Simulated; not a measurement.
# Band gap of GaN (honeycomb monolayer) from density functionals to GW

Wanted: a ladder of band gaps for GaN (honeycomb monolayer), cheapest first.

Method: density functionals, hybrids and G0W0, plane waves, PAW.

### Step 1. The structure

The cell holds 2 atoms: 1 Ga and 1 N. Cell: a = 3.212 Å, b = 3.212 Å, c = 23.200 Å, α = 90.0°, β = 90.0°, γ = 120.0°. Vacuum lies along c.

The structure was relaxed with PBE. The runs that relaxed it are not among those shown. The Coulomb interaction is cut off across the vacuum.

### Step 2. PBE on the 9×9×1 mesh

The cheap functional maps the bands first; the places of the edges decide which points the dearer methods must see.

This step: DFT, PBE, plane waves, PAW; PAW set soft_1.

File input.yaml:

```yaml
crystal:
  lattice:
    - [3.2121602344, 0.0, 0.0]
    - [-1.6060801172, 2.781812364, 0.0]
    - [0.0, 0.0, 23.2]
  atoms:
    - { symbol: Ga, position: [0.3333333333, 0.6666666667, 0.4999998985] }
    - { symbol: "N", position: [0.6666666667, 0.3333333333, 0.5000001015] }
  periodic: [true, true, false]
kpoints:
  mp_grid: { grid: [9, 9, 1] }
  band_path:
    path:
      - [0, 0, 0]
      - [0.5, 0, 0]
      - [0.3333333333333, 0.3333333333333, 0]
      - [0, 0, 0]
    npoints: 10
hamiltonian:
  xc: pbe
  pseudopotentials: { kind: paw, paw: { folder: soft_1 } }
scf:
  occupations: { method: fermi_dirac, width: 0.02 }
  n_extra_bands: 4
output:
  eigenvalues: true
  write_density: true
  write_potential: true
  elf: true
  volumetric_format: npy
```

Command:

```bash
> dft run input.yaml --threads 3 --pin off --max-ram 92160MiB --backend cuda --events-out ev --progress --plain --runs-dir out --devices 1 --max-vram 13GiB
```

Numbers of over 12 decimals in the logs are rounded to 6 here.

The program printed:

```text
Warning: the atoms were moved onto the symmetric positions of the space group found under crystal.symmetry.tolerance 1.0e-5 (fractional; no operation is sought that the atoms, as they stand in a round, miss by more than twice it, and no atom is moved by as much as it), and the run uses the moved positions. Before a round's move an operation carried an atom to 4.71e-6 Å from where it should land, the largest such dist [...]
scf.n_extra_bands = 4 over 9 filled bands (N_el = 18.0): the run solves 13 bands
GPUs: using 1 of 1 available (devices: 1).
Engine: dft, x86_64-unknown-linux-gnu
Pseudopotentials: kind: paw
Pseudopotential: Ga, paw, valence charge 13, recommended cutoff 420 eV (normal), soft_1/Ga.paw
Pseudopotential: N, paw, valence charge 5, recommended cutoff 420 eV (normal), soft_1/N.paw
Functional definition: PBE
  parameter kappa = 0.804
  parameter beta = 0.066725
  exchange = pbe_x(kappa = kappa, mu = beta*pi^2/3)
  correlation = pbe_c(beta = beta)
device memory: the entry about to start is reckoned to put 1.2 GiB on a device that reports 59.4 GiB free (of which the cap on the GPU budget leaves the run 13.0 GiB)
GPU FFT provider: cuFFT
GPU libraries: cuBLAS 13.8.2, cuFFT 12.4.0, cuSOLVER 12.3.4
Crystal: 2 atoms, lattice volume = 207.307 Å³
Basis set: ecut = 420 eV, 4085 PW (Γ)
Bands: 13, of which v1, the nominal top of the filled ones, is band 9 counted from 1 (8 counted from 0)
Symmetry: 12 space group operations
Space group: P-6m2 (ITA 187), of the structure as read, at distance tolerance 5.9e-5 Å
k-points: 12 of 81 (time reversal used)
Non-local potential: Ga, projectors of the file, l = 0: 2, l = 1: 2, l = 2: 3, l = 3: 1
Non-local potential: N, projectors of the file, l = 0: 2, l = 1: 2, l = 2: 1
PAW form: soft (Blöchl's): semilocal exchange-correlation on the pseudo side does not see the compensation charge
PAW one-centre angular grid: Ga, 590 points (default); XC on 64 Gauss nodes
PAW one-centre angular grid: N, 110 points (default); XC on 64 Gauss nodes
Initial density: superposition of atomic densities (neutral atoms: chi_scale 0, normalization atom)
Initial wavefunctions: pseudopotential atomic-orbital guess
GPU buffer pool allocated for 92160 grid points (all kernels)
GPU transforms: local potential and band sums: pruned to the plane-wave sphere, on 24×24×160
Functional: x = pbe(κ = 0.804, μ = 0.219515), c = pbe(β = 0.066725)
SCF iter   1: F=—  HF=-4170.024835 eV  |F-HF|=—  |Δ(HF+E_count)|=         —  Δρ=6.16e-2  dr2=1.02e1  ethr=3.10e-3  ⟨swp⟩=8.2  Hψ=1279  notcnv=0
preconditioner: auto → none  [insulator: Δε(μ)=4.308 eV  Ē_g=16.933 eV  σ=0.020 eV  W_gap=1.00  n_scr=12 (ndim 8)  ℏωp=10.9 eV  f_vac=0.785  D(μ)=0.00/eV (n_scr^D=0)  ε∞_Penn≈1.4]
SCF iter   2: F=—  HF=-4168.245075 eV  |F-HF|=—  |Δ(HF+E_count)|=    1.78e0  Δρ=4.73e-2  dr2=4.06e0  ethr=3.10e-3  ⟨swp⟩=4.1  Hψ=527  notcnv=0
SCF iter   3: F=—  HF=-4167.226079 eV  |F-HF|=—  |Δ(HF+E_count)|=    1.02e0  Δρ=9.77e-3  dr2=1.16e-1  ethr=3.10e-3  ⟨swp⟩=3.1  Hψ=455  notcnv=0
SCF iter   4: F=—  HF=-4167.227882 eV  |F-HF|=—  |Δ(HF+E_count)|=   1.80e-3  Δρ=3.92e-3  dr2=2.66e-2  ethr=6.46e-4  ⟨swp⟩=3.8  Hψ=465  notcnv=0
SCF iter   5: F=—  HF=-4167.213294 eV  |F-HF|=—  |Δ(HF+E_count)|=   1.46e-2  Δρ=1.34e-3  dr2=4.73e-3  ethr=1.48e-4  ⟨swp⟩=3.0  Hψ=354  notcnv=0
SCF iter   6: F=—  HF=-4167.212013 eV  |F-HF|=—  |Δ(HF+E_count)|=   1.28e-3  Δρ=6.99e-4  dr2=1.07e-3  ethr=2.63e-5  ⟨swp⟩=3.2  Hψ=274  notcnv=0
SCF iter   7: F=—  HF=-4167.211679 eV  |F-HF|=—  |Δ(HF+E_count)|=   3.34e-4  Δρ=4.34e-5  dr2=4.57e-6  ethr=5.92e-6  ⟨swp⟩=3.2  Hψ=299  notcnv=0
SCF iter   8: F=—  HF=-4167.211753 eV  |F-HF|=—  |Δ(HF+E_count)|=   7.42e-5  Δρ=1.43e-5  dr2=3.17e-7  ethr=2.54e-8  ⟨swp⟩=3.1  Hψ=330  notcnv=0
SCF iter   9: F=—  HF=-4167.211753 eV  |F-HF|=—  |Δ(HF+E_count)|=   4.23e-9  Δρ=1.12e-5  dr2=2.46e-7  ethr=5.56e-10  ⟨swp⟩=7.0  Hψ=911  notcnv=0
SCF iter  10: F=-4167.211753 eV  HF=-4167.211753 eV  |F-HF|=6.60e-8  |Δ(HF+E_count)|=   9.74e-8  Δρ=5.27e-6  dr2=5.30e-8  ethr=5.56e-10  ⟨swp⟩=1.1  Hψ=471  notcnv=0
SCF 1 converged in 10 iterations: F = -4167.211753 eV  dr2 = 5.30e-8
[...]
device memory: the entry about to start is reckoned to put 1.1 GiB on a device that reports 57.1 GiB free (of which the cap on the GPU budget leaves the run 13.0 GiB)
NSCF: frozen V_eff on 31 k-points, pencils in batches of 32, up to order 60
WARN: The output density's exchange-correlation potential varies sharply where the density is thin. Do not read a vacuum level from v_tot or v_xc, or from such a field of the output density. On a cell that repeats whose density bears no net charge and no dipole along the vacuum's axis use v_es (v_loc + v_h of the components); under efield.dipole_correction with no amplitude use v_es + v_field, which holds any externa [...]
SCF converged after 10 iterations
Free energy (F): -4167.211753 eV
Harris-Foulkes:  -4167.211753 eV  (|F-HF|=6.60e-8)
Internal energy: -4167.211753 eV  (E = F + TS)
E sigma→0 (E₀):  -4167.211753 eV
Fermi energy:    -4.209018 eV
--- Per-component energies (eV) ---
  E_band       = -269.324916
  E_kinetic    = 238.256525
  E_local      = -18785.979524  (includes V_loc(G=0)·N_el)
  E_nonlocal   = -55.988831
  E_hartree    = 9447.843911
  E_xc         = -121.207257
  E_vxc        = -129.227244  (∫ρ·V_xc dr)
  E_paw        = -2122.309526  (= ΣΔE_a)
  E_vpaw       = -432.075409  (= ΣTr[D̂ρ^β])
  E_aug_tail   = 0.000676  (compensation charges beyond the density's cutoff)
  E_ewald      = 7232.172273
  E_smearing   = -0.000000  (= −TS)
  E_closure    = 0.000000  (closes the sum)
  Σ components = -4167.211753   (vs F -4167.211753, Δ=0.00e0)
--- Band table (eV; the first three rows and the last of 12) ---
  k-point 0: bands = [... 5 lower, -17.7569, -7.8613, -5.5922, -5.5922, -3.1383, -0.5240 (-0.5277°), -0.1406, 0.6263]
  k-point 1: bands = [... 5 lower, -17.6896, -7.6681, -6.5984, -5.8362, -2.4210, -0.3594 (-0.3619°), 0.1634, 0.8193]
  k-point 2: bands = [... 5 lower, -17.4703, -8.3580, -7.1259, -6.4015, -1.3743, -0.0070 (-0.0074°), 0.9338, 1.3601]
  k-point 11: bands = [... 5 lower, -16.2240, -10.8420, -9.5338, -5.2937, -0.2255, 2.0874, 3.5797, 4.0465]
  ° read free of the cell's end (the report's vacuum.weakly_bound_levels)
```

Wall time 8.6 s (1 × NVIDIA H100 80GB HBM3 (shared by 6 runs) with 3 threads of AMD EPYC 7R13 (Zen 3), shared host); peak memory 0.93 GiB.

This step gave:

```yaml
filled_bands: 9
gap: 2.155 eV
valence_top_at: K
conduction_bottom_at: Γ
least_direct_gap: 2.454 eV
cell_height: 23.2 Å
thickness_between_outer_atoms: 1.78e-15 Å
ionisation_potential_top_face: 5.294 eV
electron_affinity_top_face: 3.138 eV
```

The gap is indirect, with the least direct gap 0.30 eV higher.

### Step 3. PBE+SOC on the 9×9×1 mesh

The many-body steps leave out spin-orbit coupling, so its effect is taken from a two-component run, with twice the bands.

This step: DFT, PBE with spin-orbit coupling, plane waves, PAW; PAW set soft_1.

input.yaml, the sections that differ from step 2:

```yaml
hamiltonian:
  xc: pbe
  pseudopotentials: { kind: paw_fr, paw: { folder: soft_1 } }
scf:
  occupations: { method: fixed }
  n_extra_bands: 8
magnetization:
  noncollinear: true
  spin_orbit: true
output:
  eigenvalues: true
# crystal, kpoints: as in step 2
```

The program printed:

```text
[...]
GPUs: using 1 of 1 available (devices: 1).
[...]
non-collinear run that drives no moment, with spin-orbit: no starting moment large enough to seed its density (crystal.atoms[].spin), no starting occupations that ask for one, no magnetisation constraint and no magnetic field, so the semilocal B_xc is pinned to zero
[...]
GPU FFT provider: cuFFT
GPU libraries: cuBLAS 13.8.2, cuFFT 12.4.0, cuSOLVER 12.3.4
Crystal: 2 atoms, lattice volume = 207.307 Å³
Basis set: ecut = 420 eV, 4085 PW (Γ)
Bands: 26, of which v1, the nominal top of the filled ones, is band 18 counted from 1 (17 counted from 0)
Symmetry: 12 space group operations + 12 with time reversal
[...]
k-points: 12 of 81 (time reversal used)
Projection manifold: j_resolved (fully-relativistic pseudo-atomic orbitals)
[...]
GPU buffer pool allocated for 92160 grid points (all kernels)
[...]
Magnetization: |M| = 0.0000 μB,  M = (+0.0000, +0.0000, +0.0000) μB
Absolute magnetization: 0.0000 μB (∫|m|)
  site 0: m = (+0.0000, +0.0000, +0.0000) μB, |m| = 0.0000 μB  (R = 0.76 Å)
  site 1: m = (+0.0000, +0.0000, +0.0000) μB, |m| = 0.0000 μB  (R = 0.76 Å)
Free energy (F): -4167.292229 eV
[...]
Internal energy: -4167.292229 eV  (E = F + TS)
E sigma→0 (E₀):  -4167.292229 eV
Fermi energy:    -5.290498 eV
[...]
--- Band table (eV; the first three rows and the last of 12) ---
  k-point 0: bands = [... 14 lower, -5.5989, -5.5989, -5.5868, -5.5868, -3.1382, -3.1382, -0.5240 (-0.5277°), -0.5240 (-0.5277°), ... 4 higher]
  k-point 1: bands = [... 14 lower, -6.5989, -6.5989, -5.8368, -5.8368, -2.4211, -2.4211, -0.3595 (-0.3620°), -0.3595 (-0.3620°), ... 4 higher]
  k-point 2: bands = [... 14 lower, -7.1268, -7.1268, -6.4020, -6.4020, -1.3746, -1.3746, -0.0073 (-0.0077°), -0.0073 (-0.0077°), ... 4 higher]
  k-point 11: bands = [... 14 lower, -9.5665, -9.5038, -5.2975, -5.2905, -0.2281, -0.2269, 2.0830, 2.0915, ... 4 higher]
  ° read free of the cell's end (the report's vacuum.weakly_bound_levels)
[key lines of the parts left out:]
SCF converged after 8 iterations
```

Elapsed: 9.2 s, on 1 × NVIDIA H100 80GB HBM3 (shared by 6 runs) with 3 threads; peak memory 1 GiB; 6.7 s of CPU time.

This step gave:

| Quantity | Value |
| --- | --- |
| filled bands | 18 |
| gap | 2.152 eV |
| valence top at | K |
| conduction bottom at | Γ |
| least direct gap | 2.449 eV |
| cell height | 23.2 Å |
| thickness between outer atoms | 1.78e-15 Å |
| ionisation potential (top face) | 5.290 eV |
| electron affinity (top face) | 3.138 eV |

The gap is that of PBE.

### Step 4. r2SCAN on the 9×9×1 mesh

The meta-GGA depends on the orbitals through the kinetic-energy density, which usually opens the gap somewhat.

This step: DFT, r2SCAN, plane waves, PAW; PAW set soft_1.

input.yaml, the sections that differ from step 3:

```yaml
kpoints:
  mp_grid: { grid: [9, 9, 1] }
  band_path:
    path: [[0.0, 0.0, 0.0], [0.5, 0.0, 0.0], [0.3333333333, 0.3333333333, 0.0]]
    npoints: 1
hamiltonian:
  xc: r2scan
  pseudopotentials: { kind: paw, paw: { folder: soft_1 } }
scf:
  occupations: { method: fixed }
  n_extra_bands: 4
# crystal, output: as in step 3
# magnetization: removed
```

The program printed:

```text
[...]
GPUs: using 1 of 1 available (devices: 1).
[...]
GPU FFT provider: cuFFT
GPU libraries: cuBLAS 13.8.2, cuFFT 12.4.0, cuSOLVER 12.3.4
Crystal: 2 atoms, lattice volume = 207.307 Å³
Basis set: ecut = 500 eV, 5251 PW (Γ), exchange–correlation on 96×96×720 points (64 copies of the dense FFT grid, shifted against one another)
[...]
k-point 0: bands = [... 5 lower, -18.3956, -8.1607, -5.7815, -5.7815, -2.9552, -0.2359 (-0.2474°), 0.1047, 0.7448]
  k-point 1: bands = [... 5 lower, -18.3315, -7.9613, -6.7901, -6.0330, -2.2357, -0.0641 (-0.0717°), 0.3956, 0.9368]
  k-point 2: bands = [... 5 lower, -18.1257, -8.5933, -7.4030, -6.6167, -1.1475, 0.3021 (0.3011°), 1.1602, 1.4841]
  k-point 11: bands = [... 5 lower, -16.9558, -11.0878, -9.8332, -5.5354, 0.0470, 2.5048, 3.8577, 4.4527]
  ° read free of the cell's end (the report's vacuum.weakly_bound_levels)
[key lines of the parts left out:]
SCF converged after 8 iterations
Free energy (F): -4175.466921 eV
Fermi energy:    -5.535438 eV
```

It took 10 s on 1 × NVIDIA H100 80GB HBM3 (shared by 6 runs) with 3 threads; peak memory 1.2 GiB; 4.3 s of CPU time.

Numbers from this step:

```
gap                             : 2.580 eV
valence top at                  : K
conduction bottom at            : Γ
least direct gap                : 2.826 eV
ionisation potential (top face) : 5.535 eV
electron affinity (top face)    : 2.955 eV
```

The gap stands +0.42 eV against PBE.

### Step 5. HSE06 on the 9×9×1 mesh

The screened hybrid is the usual rung above semilocal functionals: a quarter of exact exchange, cut off beyond a few ångström.

This step: DFT, HSE06, plane waves, PAW; PAW set soft_1.

Edit input.yaml of step 4 so:

```diff
@@ -15,3 +15,3 @@
 hamiltonian:
-  xc: r2scan
+  xc: hse06
   pseudopotentials: { kind: paw, paw: { folder: soft_1 } }
@@ -20,2 +20,3 @@
   n_extra_bands: 4
+  convergence: { dr2_threshold: 1.0e-10 }
 output:
```

The program printed:

```text
[...]
GPUs: using 1 of 1 available (devices: 1).
[...]
davidson cushion auto → on  (no smearing: the cushion is to keep the highest requested band from converging to the state above it; pin scf.eigensolver.cushion to override)
[...]
GPU FFT provider: cuFFT
GPU libraries: cuBLAS 13.8.2, cuFFT 12.4.0, cuSOLVER 12.3.4
Crystal: 2 atoms, lattice volume = 207.307 Å³
Basis set: ecut = 420 eV, 4085 PW (Γ)
[...]
--- Band table (eV; the first three rows and the last of 12) ---
  k-point 0: bands = [... 5 lower, -20.2414, -8.7299, -6.2517, -6.2517, -2.5974, -0.3359, 0.0297, 0.7274]
  k-point 1: bands = [... 5 lower, -20.1493, -8.5214, -7.2664, -6.5108, -1.9336, -0.1455, 0.3402, 0.9293]
  k-point 2: bands = [... 5 lower, -19.8571, -9.1673, -7.9376, -7.1120, -0.8714, 0.3230, 1.1311, 1.4908]
  k-point 11: bands = [... 5 lower, -18.4617, -11.7834, -10.4642, -6.0041, 0.4018, 3.0493, 3.9542, 4.6707]
  the weakly bound empty levels are not read free of the cell's end (exact_exchange)
[key lines of the parts left out:]
Free energy (F): -4167.594162 eV
Fermi energy:    -6.004127 eV
```

Elapsed: 17 s, on 1 × NVIDIA H100 80GB HBM3 (shared by 6 runs) with 3 threads; peak memory 1.4 GiB.

Numbers from this step:

```
gap                             : 3.407 eV
valence top at                  : K
conduction bottom at            : Γ
least direct gap                : 3.654 eV
ionisation potential (top face) : 6.004 eV
electron affinity (top face)    : 2.597 eV
```

The gap stands +1.25 eV against PBE.

### Step 6. PBE0 on the 9×9×1 mesh

PBE0 differs from HSE06 by long-range exchange, so the pair shows what that tail is worth.

This step: DFT, PBE0, plane waves, PAW; PAW set soft_1.

Edit input.yaml of step 5 so:

```diff
@@ -15,3 +15,3 @@
 hamiltonian:
-  xc: hse06
+  xc: pbe0
   pseudopotentials: { kind: paw, paw: { folder: soft_1 } }
@@ -20,3 +20,2 @@
   n_extra_bands: 4
-  convergence: { dr2_threshold: 1.0e-10 }
 output:
```

The program printed:

```text
[...]
GPUs: using 1 of 1 available (devices: 1).
[...]
GPU FFT provider: cuFFT
GPU libraries: cuBLAS 13.8.2, cuFFT 12.4.0, cuSOLVER 12.3.4
Crystal: 2 atoms, lattice volume = 207.307 Å³
Basis set: ecut = 420 eV, 4085 PW (Γ)
Bands: 13, of which v1, the nominal top of the filled ones, is band 9 counted from 1 (8 counted from 0)
Symmetry: 12 space group operations
[...]
k-points: 12 of 81 (time reversal used)
[...]
--- Band table (eV; the first three rows and the last of 12) ---
  k-point 0: bands = [... 5 lower, -20.6616, -9.1544, -6.6254, -6.6254, -2.2697, -0.1251, 0.1611, 0.8300]
  k-point 1: bands = [... 5 lower, -20.5696, -8.9447, -7.6550, -6.8892, -1.5968, 0.0777, 0.4600, 1.0307]
  k-point 2: bands = [... 5 lower, -20.2775, -9.5785, -8.3564, -7.4986, -0.5275, 0.5983, 1.2425, 1.5848]
  k-point 11: bands = [... 5 lower, -18.8777, -12.2108, -10.8829, -6.3962, 0.7572, 3.4318, 4.3046, 5.0257]
  the weakly bound empty levels are not read free of the cell's end (exact_exchange)
[key lines of the parts left out:]
Free energy (F): -4167.692188 eV
Fermi energy:    -6.396237 eV
```

It took 20 s on 1 × NVIDIA H100 80GB HBM3 (shared by 6 runs) with 3 threads; peak memory 1.4 GiB; 19 s of CPU time.

Numbers from this step:

```yaml
gap: 4.127 eV
valence_top_at: K
conduction_bottom_at: Γ
least_direct_gap: 4.356 eV
ionisation_potential_top_face: 6.396 eV
electron_affinity_top_face: 2.270 eV
```

The gap stands +1.97 eV against PBE.

(Continued in part 2 of 2.)

[Paths, hosts, dates, memory and timing lines, banners, echoed tables and standing remarks are left out of the program output.]

[Logs are printed without paths, hosts, clocks, repeated set-up lines and the standing remarks that a program may print on its own settings, such as how far it seeks lower states.]

[Runs of the session that timed out or met a known fault of the program may be left out.]

[Cells called generated may have been cut or substituted from an entry of the Crystallography Open Database or the Materials Project.]

[Hosts, paths, dates, database ids (printed as entryN), source tags and the programs' standing remarks are cut or masked in the printed files.]
